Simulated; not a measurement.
# Simulated STM of Mo(110)-(2x1)-Fe surface alloy, part 2 of 2

Aim: Tersoff-Hamann images and vacuum spectra of Mo(110)-(2x1)-Fe surface alloy.

Plane-wave DFT, PBEsol, built-in PAW (the session's first sound run).

So far, work function, upper face (eV): step 2 (relaxing the slab) 4.50; step 3 (images and spectra) 4.49.

## 4. Varying the input

A run with a changed input: it repeats the earlier run that gave the images with kpoints.mp_grid.grid from [12, 24, 1] to [3, 6, 1]; its output block differs too.

input.yaml reads:

```yaml
crystal:
  lattice:
    - [5.4559600438, 0.0, 0.0]
    - [0.909326674, 2.5719642299, 0.0]
    - [0.0, 0.0, 23.9821590822]
  atoms:
    - { symbol: Mo, position: [0.0, 0.0, 0.35443014] }
    - { symbol: Mo, position: [0.5, 0.0, 0.35443014] }
    - { symbol: Mo, position: [0.25, 0.5, 0.447306947] }
    - { symbol: Mo, position: [0.75, 0.5, 0.447306947] }
    - { symbol: Mo, position: [-0.0005210206, -0.009661227, 0.5395198305] }
    - { symbol: Mo, position: [0.5005210206, 0.009661227, 0.5395198305] }
    - { symbol: Mo, position: [0.25, 0.5, 0.6241903357] }
    - { symbol: Fe, position: [0.75, 0.5, 0.6208154421], spin: 3.0 }
magnetization:
  spin_polarized: true
kpoints:
  mp_grid: { grid: [3, 6, 1] }
hamiltonian:
  xc: pbesol
scf:
  occupations: { method: fermi_dirac, width: 0.05 }
  convergence: { dr2_threshold: 1.0e-09 }
  n_extra_bands: 18
efield:
  axis: 3
  dipole_correction: true
  ramp_position: 0.97
  ramp_width: 0.06
output:
  band_densities: [{ e_range: [-1.0, 0] }, { e_range: [0, 1.0] }]
  write_potential: true
  write_density: true
  volumetric_format: npy
```

The run is started by

```
$ dft run input.yaml --threads 4 --pin off --max-ram 6144MiB --backend cpu --events-out ev --progress --plain --runs-dir out
```

The job ended after 24 s (4 threads of Arm Neoverse V2, shared host; peak memory 1.1 GiB; 90 s of CPU time).

| quantity | this run | earlier run | difference |
| --- | --- | --- | --- |
| work function, upper face (eV) | 4.485 | 4.490 | -0.0044 |
| work function, lower face (eV) | 4.859 | 4.803 | 0.055 |
| dipole along the normal (e·Å) | 0.02896 | 0.02432 | 0.0046 |
| total moment (μB) | 2.206 | 2.335 | -0.13 |
| decay constant at -1 V (Å⁻¹) | 1.181 | 1.159 | 0.022 |
| corrugation at -1 V, setpoint from 3 Å (Å) | 0.07975 | 0.08973 | -0.0100 |
| corrugation at -1 V, setpoint from 3 Å, polarised tip (Å) | 0.03871 | 0.04727 | -0.0086 |
| decay constant at +1 V (Å⁻¹) | 1.087 | 1.049 | 0.037 |
| corrugation at +1 V, setpoint from 3 Å (Å) | 0.3070 | 0.3727 | -0.066 |

What moves beyond 0.01 in its unit (for the dipole 0.5 % and 5e-5 e·Å, for corrugations under 0.1 Å a tenth of their size): dipole along the normal (+0.00465 e·Å), corrugation at +1 V, setpoint from 3 Å (-0.0657 Å), total moment (-0.129 μB), work function, lower face (+0.0555 eV) and decay constant at +1 V (+0.0373 Å⁻¹), among others.

The change shows in the results, which are not taken further.

## 5. The same run with other settings

An input spoilt on purpose, to show how the run answers: it repeats the earlier run that gave the images with efield.amplitude to 5.0, and scf.max_iter set to 80; its output block differs too.

Edit input.yaml of step 4 so:

```diff
@@ -17,3 +17,3 @@
 kpoints:
-  mp_grid: { grid: [3, 6, 1] }
+  mp_grid: { grid: [12, 24, 1] }
 hamiltonian:
@@ -24,2 +24,3 @@
   n_extra_bands: 18
+  max_iter: 80
 efield:
@@ -29,2 +30,3 @@
   ramp_width: 0.06
+  amplitude: 5.0
 output:
```

The job ended after 5.8 min (4 threads; peak memory 4.3 GiB).

| quantity | this run | earlier run | difference |
| --- | --- | --- | --- |
| dipole along the normal (e·Å) | 3.987 | 0.02432 | 4.0 |
| total moment (μB) | 2.374 | 2.335 | 0.039 |
| decay constant at -1 V (Å⁻¹) | 2.300 | 1.159 | 1.1 |
| corrugation at -1 V, setpoint from 3 Å (Å) | 0.06673 | 0.08973 | -0.023 |
| corrugation at -1 V, setpoint from 3 Å, polarised tip (Å) | 0.05192 | 0.04727 | 0.0046 |
| decay constant at +1 V (Å⁻¹) | 2.243 | 1.049 | 1.2 |
| corrugation at +1 V, setpoint from 3 Å (Å) | 0.1412 | 0.3727 | -0.23 |

The applied field differs between the two, so the dipoles differ in any case.

Besides the dipole, what moves beyond 0.01 in its unit (for the dipole 0.5 % and 5e-5 e·Å, for corrugations under 0.1 Å a tenth of their size): decay constant at +1 V (+1.19 Å⁻¹), decay constant at -1 V (+1.14 Å⁻¹), corrugation at +1 V, setpoint from 3 Å (-0.232 Å), corrugation at -1 V, setpoint from 3 Å (-0.023 Å) and total moment (+0.0389 μB).

In so strong a field the program warns of density in the ramp of the sawtooth; these numbers are not the system's.

## 6. Outcome

```yaml
work_function: 4.49 eV
filled_states_sample_bias_minus_0p3_v_setpoint_the_mean_density_at_3_a: corrugation 0.13 Å, highest 1.4 Å off the nearest upper atom (Mo)
filled_states_sample_bias_minus_0p3_v_setpoint_the_mean_density_at_4p5_a: corrugation 0.063 Å, highest 1.4 Å off the nearest upper atom (Mo)
filled_states_sample_bias_minus_1_v_setpoint_the_mean_density_at_3_a: corrugation 0.090 Å, highest 1.4 Å off the nearest upper atom (Mo)
filled_states_sample_bias_minus_1_v_setpoint_the_mean_density_at_4p5_a: corrugation 0.026 Å, highest 1.4 Å off the nearest upper atom (Mo)
filled_states_sample_bias_minus_2_v_setpoint_the_mean_density_at_3_a: corrugation 0.12 Å, highest 1.4 Å off the nearest upper atom (Mo)
filled_states_sample_bias_minus_2_v_setpoint_the_mean_density_at_4p5_a: corrugation 0.043 Å, highest 1.4 Å off the nearest upper atom (Mo)
empty_states_sample_bias_plus_0p3_v_setpoint_the_mean_density_at_3_a: corrugation 0.27 Å, highest 1.4 Å off the nearest upper atom (Mo)
empty_states_sample_bias_plus_0p3_v_setpoint_the_mean_density_at_4p5_a: corrugation 0.15 Å, highest 1.4 Å off the nearest upper atom (Mo)
empty_states_sample_bias_plus_1_v_setpoint_the_mean_density_at_3_a: corrugation 0.37 Å, highest 1.4 Å off the nearest upper atom (Mo)
empty_states_sample_bias_plus_1_v_setpoint_the_mean_density_at_4p5_a: corrugation 0.22 Å, highest 1.4 Å off the nearest upper atom (Mo)
empty_states_sample_bias_plus_2_v_setpoint_the_mean_density_at_3_a: corrugation 0.52 Å, highest over Mo
empty_states_sample_bias_plus_2_v_setpoint_the_mean_density_at_4p5_a: corrugation 0.32 Å, highest over Mo
```

In words: The bright spots lie over a site between the upper atoms in the filled states and over a site between the upper atoms or, by bias and height, over Mo in the empty states, with corrugations from 0.026 to 0.52 Å. Between 3 and 5 Å the density falls as exp(−2κz) with κ from 1.00 to 1.19 Å⁻¹, so the current drops by a factor of 7.3 to 11 per ångström. A spin-polarised tip changes the corrugation; over all biases run the largest change is from 0.37 to 0.42 Å. The Tersoff-Hamann model takes an s-wave tip and leaves out forces between tip and sample. The in-plane cell was held at the value typed in, not relaxed. The magnetic order is the one reached from the typed start; other orders were not compared. Spin-orbit coupling is left out, which matters for the bands of elements this heavy.

[Logs are printed without paths, hosts, clocks, repeated set-up lines and the standing remarks that a program may print on its own settings, such as how far it seeks lower states.]

[Hosts, paths, dates, database ids (printed as entryN), source tags and the programs' standing remarks are cut or masked in the printed files.]
